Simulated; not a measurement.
# CaSiS3 (model cell, started as cubic perovskite with Si in the octahedra): following an unstable mode

Wanted: the energy along a soft mode of CaSiS3 (model cell, started as cubic perovskite with Si in the octahedra) and the structure at the end.

Main program and level: unnamed code; DFT LDA, scalar-relativistic, plane waves, PAW; PAW set soft_1.

The structure was built from a prototype and need not be the compound's stable phase.

## Step 1: The structure

It takes space group Pm-3m (No. 221, cubic). Conventional cell: a = 4.521 Å, b = 4.521 Å, c = 4.521 Å, α = 90.00°, β = 90.00°, γ = 90.00°. Nearest to Ca lie 12 S at 3.20 Å. Nearest to Si lie 6 S at 2.26 Å. Nearest to S lie 2 Si at 2.26 Å and 4 Ca at 3.20 Å. Farther neighbours and most contacts between anions are not listed.

Structure file:

```cif
data_structure
_symmetry_space_group_name_H-M 'Pm-3m'
_symmetry_Int_Tables_number 221
_cell_length_a 4.5207
_cell_length_b 4.5207
_cell_length_c 4.5207
_cell_angle_alpha 90.000
_cell_angle_beta 90.000
_cell_angle_gamma 90.000
_cell_volume 92.39
loop_
_atom_site_label
_atom_site_type_symbol
_atom_site_symmetry_multiplicity
_atom_site_Wyckoff_symbol
_atom_site_fract_x
_atom_site_fract_y
_atom_site_fract_z
_atom_site_occupancy
Ca1 Ca 1 a 0.00000 0.00000 0.00000 1
Si1 Si 1 b 0.50000 0.50000 0.50000 1
S1 S 3 c 0.50000 0.50000 0.00000 1
```

## Step 2: The dispersion

The cell comes from relaxations at this level that are not shown. Stability and thermal properties need the whole zone. Linear response on a 4×4×4 q mesh gives force constants as far as a supercell of that size would.

File input.yaml:

```yaml
crystal:
  lattice:
    - [4.5206973037, 0.0, 0.0]
    - [0.0, 4.5206973037, 0.0]
    - [0.0, 0.0, 4.5206973037]
  atoms:
    - { symbol: Ca, position: [0.0, 0.0, 0.0] }
    - { symbol: Si, position: [0.5, 0.5, 0.5] }
    - { symbol: S, position: [0.5, 0.5, 0.0] }
    - { symbol: S, position: [0.5, 0.0, 0.5] }
    - { symbol: S, position: [0.0, 0.5, 0.5] }
kpoints:
  mp_grid: { grid: [8, 8, 8] }
hamiltonian:
  xc: lda
  pseudopotentials: { kind: paw, paw: { folder: soft_1 }, xc_functional: pbe }
scf:
  occupations: { method: methfessel_paxton, width: 0.2 }
output:
  eigenvalues: true
phonons:
  method: dfpt
  qmesh: [4, 4, 4]
  temperatures: { t_max: 1000, t_step: 50 }
  qpath:
    path:
      - [[0.0, 0.0, 0.0], [0.0, 0.5, 0.0], [0.5, 0.5, 0.0], [0.0, 0.0, 0.0], [0.5, 0.5, 0.5], [0.0, 0.5, 0.0]]
      - [[0.5, 0.5, 0.5], [0.5, 0.5, 0.0]]
    npoints: 10
```

Run with:

```bash
$ dft run input.yaml --threads 4 --pin off --max-ram 16384MiB --backend cpu --events-out ev --progress --plain --runs-dir out
```

Numbers of over 12 decimals in the logs are rounded to 6 here.

What it wrote:

```text
Engine: dft, aarch64-unknown-linux-gnu
Pseudopotentials: kind: paw
Pseudopotential: Ca, paw, valence charge 10, recommended cutoff 420 eV (normal), soft_1/Ca.paw
Pseudopotential: Si, paw, valence charge 4, recommended cutoff 420 eV (normal), soft_1/Si.paw
Pseudopotential: S, paw, valence charge 6, recommended cutoff 420 eV (normal), soft_1/S.paw
Functional definition: SPW92
  exchange = slater_x
  correlation = pw_c
Crystal: 5 atoms, lattice volume = 92.388 Å³
Basis set: ecut = 420 eV, 1839 PW (Γ), exchange–correlation on 64×64×64 points (8 copies of the dense FFT grid, shifted against one another)
Bands: 21, of which v1, the nominal top of the filled ones, is band 16 counted from 1 (15 counted from 0)
Symmetry: 48 space group operations
k-points: 35 of 512
Non-local potential: Ca, projectors of the file, l = 0: 3, l = 1: 2, l = 2: 2
Non-local potential: Si, projectors of the file, l = 0: 2, l = 1: 2, l = 2: 1
Non-local potential: S, projectors of the file, l = 0: 2, l = 1: 2, l = 2: 1
PAW form: soft (Blöchl's): semilocal exchange-correlation on the pseudo side does not see the compensation charge
PAW frozen core: Ca, regenerated for the run's functional, and the local potential with it (the file was generated under x = pbe(κ = 0.804, μ = 0.219515), c = pbe(β = 0.066725))
PAW frozen core: Si, regenerated for the run's functional, and the local potential with it (the file was generated under x = pbe(κ = 0.804, μ = 0.219515), c = pbe(β = 0.066725))
PAW frozen core: S, regenerated for the run's functional, and the local potential with it (the file was generated under x = pbe(κ = 0.804, μ = 0.219515), c = pbe(β = 0.066725))
PAW one-centre angular grid: Ca, 110 points (default); XC on 64 Gauss nodes
PAW one-centre angular grid: Si, 110 points (default); XC on 64 Gauss nodes
PAW one-centre angular grid: S, 110 points (default); XC on 64 Gauss nodes
Initial density: superposition of atomic densities (chi_scale 0.1, normalization cell, long waves kept (reshape's long-wave potential 0.00 eV rms))
Initial wavefunctions: pseudopotential atomic-orbital guess
Functional: x = slater, c = lda
SCF iter   1: F=—  HF=-4995.317620 eV  |F-HF|=—  |Δ(HF+E_count)|=         —  Δρ=4.08e-2  dr2=3.31e0  ethr=3.10e-3  ⟨swp⟩=8.1  Hψ=4732  notcnv=0
preconditioner: auto → Kerker (q_TF=auto, 2.286 Å⁻¹)  [metal: Δε(μ)=0.029 eV  Ē_g=7.711 eV  σ=0.200 eV  W_gap=0.12  n_scr=18 (ndim 8)  ℏωp=18.9 eV  f_vac=0.000  D(μ)=2.21/eV (n_scr^D=18)]
SCF iter   2: F=—  HF=-4994.516325 eV  |F-HF|=—  |Δ(HF+E_count)|=   8.01e-1  S|Δr|=    0.00e0  Δρ=1.94e-2  dr2=8.08e-1  ethr=3.10e-3  ⟨swp⟩=3.2  Hψ=1828  notcnv=0  defer=19
SCF iter   3: F=—  HF=-4994.253445 eV  |F-HF|=—  |Δ(HF+E_count)|=   2.63e-1  S|Δr|=    0.00e0  Δρ=5.93e-3  dr2=9.11e-2  ethr=2.52e-3  ⟨swp⟩=3.5  Hψ=1694  notcnv=0  defer=19
SCF iter   4: F=—  HF=-4994.222583 eV  |F-HF|=—  |Δ(HF+E_count)|=   3.09e-2  S|Δr|=    0.00e0  Δρ=1.62e-3  dr2=3.98e-3  ethr=2.85e-4  ⟨swp⟩=2.7  Hψ=1498  notcnv=0  defer=19
SCF iter   5: F=—  HF=-4994.221596 eV  |F-HF|=—  |Δ(HF+E_count)|=   9.87e-4  S|Δr|=    0.00e0  Δρ=3.74e-4  dr2=2.15e-4  ethr=1.24e-5  ⟨swp⟩=2.3  Hψ=1149  notcnv=0  defer=19
SCF iter   6: F=—  HF=-4994.221557 eV  |F-HF|=—  |Δ(HF+E_count)|=   3.88e-5  S|Δr|=    0.00e0  Δρ=1.02e-4  dr2=1.62e-5  ethr=6.72e-7  ⟨swp⟩=2.1  Hψ=1243  notcnv=0  defer=19
SCF iter   7: F=—  HF=-4994.221554 eV  |F-HF|=—  |Δ(HF+E_count)|=   2.75e-6  S|Δr|=    0.00e0  Δρ=2.06e-5  dr2=8.49e-7  ethr=5.06e-8  ⟨swp⟩=2.0  Hψ=1037  notcnv=0  defer=19
SCF iter   8: F=—  HF=-4994.221552 eV  |F-HF|=—  |Δ(HF+E_count)|=   2.02e-6  S|Δr|=    0.00e0  Δρ=3.30e-6  dr2=1.22e-8  ethr=2.65e-9  ⟨swp⟩=2.0  Hψ=1280  notcnv=0  defer=19
SCF iter   9: F=—  HF=-4994.221552 eV  |F-HF|=—  |Δ(HF+E_count)|=   1.18e-9  S|Δr|=    0.00e0  Δρ=7.65e-7  dr2=5.71e-10  ethr=3.80e-11  ⟨swp⟩=2.3  Hψ=1105  notcnv=0  defer=19
SCF iter  10: F=-4994.221552 eV  HF=-4994.221552 eV  |F-HF|=4.55e-12  |Δ(HF+E_count)|=  8.19e-11  S|Δr|=    0.00e0  Δρ=8.28e-8  dr2=5.59e-12  ethr=1.00e-12  ⟨swp⟩=11.7  Hψ=5651  notcnv=0
SCF 1 converged in 10 iterations: F = -4994.221552 eV  dr2 = 5.59e-12
  greatest PAW one-centre occupation: 0.995 electrons in one spin orbital (limit 2), on the Ca atom at site 0 (counted from 0), in its partial waves of l = 0
Initial density: read from a saved state, or passed on in memory by an earlier SCF of this step, an earlier step, the calling program or the single point that the run made first
iter 1 solved again at ethr=6.50e-7 eV; its pass at ethr=3.10e-3 eV (dr2=2.08e-4 eV) is discarded
SCF iter   1: F=—  HF=-4994.221556 eV  |F-HF|=—  |Δ(HF+E_count)|=         —  Δρ=1.45e-6  dr2=1.22e-9  ethr=6.50e-7  ⟨swp⟩=4.0  Hψ=6870  notcnv=0
eigensolver tolerance schedule: the retry pair's looser diagonalisation over-reported the residual by 169683.69 of it (diagonalisation noise at an unbounded share of the residual, at the tolerance the schedule requests for it); recorded, not acted on — ethr = c·dr2/N_el stays at c = 1.0e-1
preconditioner: auto → Kerker (q_TF=auto, 2.286 Å⁻¹)  [metal: Δε(μ)=0.017 eV  Ē_g=9.055 eV  σ=0.200 eV  W_gap=0.07  n_scr=18 (ndim 8)  ℏωp=18.9 eV  f_vac=0.000  D(μ)=2.45/eV (n_scr^D=18)]
SCF iter   2: F=—  HF=-4994.221552 eV  |F-HF|=—  |Δ(HF+E_count)|=   3.29e-6  S|Δr|=    0.00e0  Δρ=7.63e-7  dr2=3.83e-10  ethr=3.83e-12  ⟨swp⟩=5.1  Hψ=2474  notcnv=0
SCF iter   3: F=—  HF=-4994.221552 eV  |F-HF|=—  |Δ(HF+E_count)|=  7.82e-11  S|Δr|=    0.00e0  Δρ=4.90e-7  dr2=1.49e-10  ethr=1.20e-12  ⟨swp⟩=1.2  Hψ=750  notcnv=0
SCF iter   4: F=—  HF=-4994.221552 eV  |F-HF|=—  |Δ(HF+E_count)|=  4.09e-11  S|Δr|=    0.00e0  Δρ=2.25e-7  dr2=3.04e-11  ethr=1.00e-12  ⟨swp⟩=1.0  Hψ=735  notcnv=0
SCF iter   5: F=-4994.221552 eV  HF=-4994.221552 eV  |F-HF|=4.55e-12  |Δ(HF+E_count)|=  7.28e-12  S|Δr|=    0.00e0  Δρ=1.06e-7  dr2=6.40e-12  ethr=1.00e-12  ⟨swp⟩=4.9  Hψ=2412  notcnv=0
SCF 2 converged in 5 iterations: F = -4994.221552 eV  dr2 = 6.40e-12
phonons: the bands overlap, so this run is a metal and interpolates without the dipole-dipole term. If the crystal is really an insulator or semiconductor, its LO-TO splitting is missing
NSCF: frozen V_eff on 35 k-points
NSCF: frozen V_eff on 125 k-points
DFPT response loops at q = (0, 0, 0) (fractional): preconditioner auto → Kerker (q_TF=auto, 2.286 Å⁻¹) (partly filled bands, converged f_vac=0.000); β = 1.00, the filter's whole step (`scf.mixing.beta` (0.50) is not read by the response loops under this deck's `scf.mixing.preconditioner`; to damp them name `kerker` or `kerker_dos`, under which they read `scf.mixing.beta`, and type it under 1.00, their step now; both keys bind the ground state too); Broyden in place of MSR1
NSCF: frozen V_eff on 400 k-points
DFPT response loops at q = (0, 0, 0.25) (fractional): mixed as the last ones told, above
NSCF: frozen V_eff on 250 k-points
DFPT response loops at q = (0, 0, -0.5) (fractional): mixed as the last ones told, above
NSCF: frozen V_eff on 640 k-points
DFPT response loops at q = (0, 0.25, 0.25) (fractional): mixed as the last ones told, above
NSCF: frozen V_eff on 400 k-points
DFPT response loops at q = (0, 0.25, -0.5) (fractional): mixed as the last ones told, above
NSCF: frozen V_eff on 250 k-points
DFPT response loops at q = (0, -0.5, -0.5) (fractional): mixed as the last ones told, above
NSCF: frozen V_eff on 1024 k-points
DFPT response loops at q = (0.25, 0.25, 0.25) (fractional): mixed as the last ones told, above
NSCF: frozen V_eff on 640 k-points
DFPT response loops at q = (0.25, 0.25, -0.5) (fractional): mixed as the last ones told, above
NSCF: frozen V_eff on 400 k-points
DFPT response loops at q = (0.25, -0.5, -0.5) (fractional): mixed as the last ones told, above
NSCF: frozen V_eff on 250 k-points
DFPT response loops at q = (-0.5, -0.5, -0.5) (fractional): mixed as the last ones told, above
SCF converged after 10 iterations
Stability not checked: this state was not tested for a lower state beside it, because cold or Methfessel-Paxton smearing, or corrected tetrahedra, fill the levels in a way that the test cannot read (fill_not_monotonic; see scf.lower_state_search)
Free energy (F): -4994.221552 eV
Harris-Foulkes:  -4994.221552 eV  (|F-HF|=4.55e-12)
Internal energy: -4994.212786 eV  (E = F + TS)
E sigma→0 (E₀):  -4994.219361 eV
Entropy (-TS):   -0.008766 eV (-1.753 meV/atom)
Fermi energy:    7.983078 eV
--- Per-component energies (eV) ---
  E_band       = -98.706480
  E_kinetic    = 620.248897
  E_local      = -980.339039  (includes V_loc(G=0)·N_el)
  E_nonlocal   = 222.070769
  E_hartree    = 302.536469
  E_xc         = -450.648542
  E_vxc        = -459.818511  (∫ρ·V_xc dr)
  E_paw        = -3038.144431  (= ΣΔE_a)
  E_vpaw       = -105.941617  (= ΣTr[D̂ρ^β])
  E_aug_tail   = 0.000031  (compensation charges beyond the density's cutoff)
  E_ewald      = -1670.764030
  E_core_change = 0.827090  (= ΣΔE_core)
  E_smearing   = -0.008766  (= −TS)
  E_closure    = 0.000000  (closes the sum)
  Σ components = -4994.221552   (vs F -4994.221552, Δ=0.00e0)
--- Band table (eV; the first three rows and the last of 35) ---
  k-point 0: bands = [... 12 lower, 6.6783, 6.6783, 7.0479, 7.0479, 7.0479, 10.4999, 10.4999, 10.6296, ... 1 higher]
  k-point 1: bands = [... 12 lower, 6.4747, 6.4747, 6.8306, 6.9429, 6.9429, 10.6390, 10.7066, 10.8455, ... 1 higher]
  k-point 2: bands = [... 12 lower, 5.9770, 6.0324, 6.8090, 6.8090, 6.8581, 10.9259, 10.9818, 11.6029, ... 1 higher]
  k-point 34: bands = [... 12 lower, 6.0445, 8.4758, 8.4758, 8.4758, 10.2653, 10.3830, 10.3830, 10.3830, ... 1 higher]
--- Phonons (Γ-DFPT): 4 representative perturbations + reference (Σ response iterations 12) ---
  ASR residual: 7.962e-5 → 0.000e0 eV/Å²; symmetrization residual: 6.519e-6 eV/Å²
  ASR residual per site (eV/Å²): 7.96e-5 8.15e-6 2.39e-5 2.39e-5 2.39e-5
  Γ frequencies (cm⁻¹): -131.24 -131.24 -131.24 -77.30 -77.30 -77.30 0.00 0.00 0.00 40.32 40.32 40.32 361.69 361.69 361.69
--- Phonons (arbitrary-q DFPT): 10 irreducible q on the 4×4×4 mesh ---
  q = [0.0000, 0.0000, 0.0000] (star 1, of the zone-centre solve; hermiticity 1.18e-6, symmetrization 3.00e-14): -131.24 -131.24 -131.24 -77.30 -77.30 -77.30 -0.00 -0.00 0.00 40.32 40.32 40.32 361.69 361.69 361.69
  q = [0.0000, 0.0000, 0.2500] (star 6, 9 solved perturbations in 1560 linear systems a pass and spin channel, the states on 200 of 512 k-point pairs; hermiticity 1.28e-6, symmetrization 1.74e-13): -125.54 -118.32 -118.32 -98.69 -78.64 -78.64 36.34 36.34 44.41 70.46 70.46 188.36 337.39 356.91 356.91
  q = [0.0000, 0.0000, -0.5000] (star 3, 9 solved perturbations in 975 linear systems a pass and spin channel, the states on 125 of 512 k-point pairs; hermiticity 8.36e-7, symmetrization 3.67e-9): -124.75 -103.88 -95.71 -95.71 -95.01 -95.01 36.91 36.91 60.28 85.91 85.91 306.62 326.58 354.24 354.24
  q = [0.0000, 0.2500, 0.2500] (star 12, 9 solved perturbations in 2460 linear systems a pass and spin channel, the states on 320 of 512 k-point pairs; hermiticity 1.12e-6, symmetrization 1.44e-14): -160.01 -125.70 -106.38 -96.02 -75.03 18.71 36.62 38.44 65.43 96.44 201.92 213.19 317.23 352.06 368.79
  q = [0.0000, 0.2500, -0.5000] (star 12, 15 solved perturbations on 200 of 512 k-point pairs; hermiticity 1.06e-6, symmetrization 1.36e-8): -169.41 -134.44 -115.40 -86.93 -81.46 38.98 60.19 61.74 108.80 112.80 225.46 295.38 321.57 349.80 370.39
  q = [0.0000, -0.5000, -0.5000] (star 3, 9 solved perturbations in 975 linear systems a pass and spin channel, the states on 125 of 512 k-point pairs; hermiticity 1.17e-6, symmetrization 2.42e-9): -167.01 -142.96 -142.96 -70.27 -70.27 40.89 78.54 78.54 119.01 147.60 278.46 337.18 337.18 347.58 364.84
  q = [0.2500, 0.2500, 0.2500] (star 8, 4 solved perturbations in 1376 linear systems a pass and spin channel, the states on 512 of 512 k-point pairs; hermiticity 7.74e-7, symmetrization 7.50e-14): -156.85 -156.85 -155.69 -70.99 -70.99 24.79 79.08 79.74 79.74 215.81 215.81 235.78 315.34 315.34 398.59
  q = [0.2500, 0.2500, -0.5000] (star 12, 9 solved perturbations in 2460 linear systems a pass and spin channel, the states on 320 of 512 k-point pairs; hermiticity 9.04e-7, symmetrization 3.89e-9): -172.04 -169.59 -154.32 -67.54 -58.12 6.87 90.74 107.72 119.36 230.64 246.01 284.95 309.75 335.09 403.24
  q = [0.2500, -0.5000, -0.5000] (star 6, 9 solved perturbations in 1560 linear systems a pass and spin channel, the states on 200 of 512 k-point pairs; hermiticity 9.47e-7, symmetrization 5.18e-10): -172.97 -172.97 -172.92 -57.79 -57.79 -23.40 115.53 115.53 141.46 252.97 273.03 289.75 349.80 349.80 407.37
  q = [-0.5000, -0.5000, -0.5000] (star 1, 4 solved perturbations in 350 linear systems a pass and spin channel, the states on 125 of 512 k-point pairs; hermiticity 5.87e-7, symmetrization 8.04e-10): -181.94 -181.94 -181.94 -52.45 -52.45 -52.45 136.94 136.94 136.94 270.19 270.19 363.66 363.66 363.66 413.34
  sum rule: each row above includes the acoustic sum rule's correction from the zone centre's row sums; it moved no ω² by more than (0.74 cm⁻¹)²
  mesh force constants: q→R imaginary residual 6.41e-19; ASR residual 7.962e-5 → 0.000e0 eV/Å²; symmetrization residual 1.599e-14 eV/Å²
  interpolated dispersion: 62 rows × 15 modes
  density of states and harmonic sums: on the 16×16×16 q-mesh, interpolated from the force constants of a 4×4×4 supercell (no non-analytic term)
  largest difference from the sums on the solved wave vectors: F 4.87e-2 eV, S 5.51e-5 and C_V 9.03e-6 eV/K
  zero-point energy: 0.119301 eV/cell   skipped modes (ω ≤ 0): 903, of them read as no rigid motion or as one in doubt: 900 (5.386e0 modes/cell left out, lowest -181.94 cm⁻¹)   left out of the sums: 3.59e-1 of the cell's modes: C_V's classical limit lies that fraction below 3 k_B per atom; for a crystal, a wire or a layer, F and S can be off by more, and a phonons.interpolated_qmesh denser along its periods is the remedy for the sampling
```

Wall time 11 min (4 threads of Arm Neoverse V1, shared host); peak memory 2.2 GiB; 42 min of CPU time.

This step gave:

- volume per atom: 18.48 Å³
- gap on the k-mesh: 0 eV
- sum-rule residual before enforcement: 7.96e-5 eV/Å²
- lowest frequency on the path: -181.9 cm⁻¹
- point group: m-3m
- highest frequency on the path or at a solved wavevector: 416.4 cm⁻¹
- highest optical mode at the zone centre (no LO-TO term): 361.7 cm⁻¹
- lowest optical zone-centre mode: -131.2 cm⁻¹
- lowest mode on the q mesh (acoustic modes at Γ apart): -181.9 cm⁻¹

Frequencies (cm⁻¹) solved at each irreducible wavevector; negative means imaginary. Frequencies by wavevector, by row:

| q in reciprocal lattice units | star | mode 1 | mode 2 | mode 3 | mode 4 | mode 13 | mode 14 | mode 15 |
| --- | --- | --- | --- | --- | --- | --- | --- | --- |
| 0 0 0 | 1 | -131.2 | -131.2 | -131.2 | -77.3 | 361.7 | 361.7 | 361.7 |
| 0 0 0.25 | 6 | -125.5 | -118.3 | -118.3 | -98.7 | 337.4 | 356.9 | 356.9 |
| 0 0 -0.5 | 3 | -124.8 | -103.9 | -95.7 | -95.7 | 326.6 | 354.2 | 354.2 |
| 0 0.25 0.25 | 12 | -160 | -125.7 | -106.4 | -96 | 317.2 | 352.1 | 368.8 |
| 0 0.25 -0.5 | 12 | -169.4 | -134.4 | -115.4 | -86.9 | 321.6 | 349.8 | 370.4 |
| 0 -0.5 -0.5 | 3 | -167 | -143 | -143 | -70.3 | 337.2 | 347.6 | 364.8 |
| 0.25 0.25 0.25 | 8 | -156.8 | -156.8 | -155.7 | -71 | 315.3 | 315.3 | 398.6 |
| 0.25 0.25 -0.5 | 12 | -172 | -169.6 | -154.3 | -67.5 | 309.8 | 335.1 | 403.2 |
| 0.25 -0.5 -0.5 | 6 | -173 | -173 | -172.9 | -57.8 | 349.8 | 349.8 | 407.4 |
| -0.5 -0.5 -0.5 | 1 | -181.9 | -181.9 | -181.9 | -52.5 | 363.7 | 363.7 | 413.3 |

Interpolated from a 4×4×4 q mesh. Phonon branches along the path, in cm⁻¹:

| point | branch 1 | branch 2 | branch 3 | branch 4 | branch 12 | branch 13 | branch 14 | branch 15 |
| --- | --- | --- | --- | --- | --- | --- | --- | --- |
| Γ | -131 | -131 | -131 | -77 | 40 | 362 | 362 | 362 |
| halfway | -126 | -118 | -118 | -99 | 188 | 337 | 357 | 357 |
| X | -125 | -104 | -96 | -96 | 307 | 327 | 354 | 354 |
| halfway | -169 | -134 | -115 | -87 | 295 | 322 | 350 | 370 |
| M | -167 | -143 | -143 | -70 | 337 | 337 | 348 | 365 |
| halfway | -160 | -126 | -106 | -96 | 213 | 317 | 352 | 369 |
| Γ | -131 | -131 | -131 | -77 | 40 | 362 | 362 | 362 |
| halfway | -157 | -157 | -156 | -71 | 236 | 315 | 315 | 399 |
| R | -182 | -182 | -182 | -52 | 364 | 364 | 364 | 413 |
| halfway | -172 | -170 | -154 | -68 | 285 | 310 | 335 | 403 |
| X | -125 | -104 | -96 | -96 | 307 | 327 | 354 | 354 |
| jump to R | -182 | -182 | -182 | -52 | 364 | 364 | 364 | 413 |
| halfway | -173 | -173 | -173 | -58 | 290 | 350 | 350 | 407 |
| M | -167 | -143 | -143 | -70 | 337 | 337 | 348 | 365 |

Symmetry leaves 10 wavevectors to solve. The lowest mode among them, the acoustic zeros apart, lies at q = (-0.5, -0.5, -0.5) and is imaginary, 181.9i cm⁻¹, so the energy falls along it.

[end of part 1 of 3]

[Logs are printed without paths, hosts, clocks, repeated set-up lines and the standing remarks that a program may print on its own settings, such as how far it seeks lower states.]

[Hosts, paths, dates, database ids (printed as entryN), source tags and the programs' standing remarks are cut or masked in the printed files.]
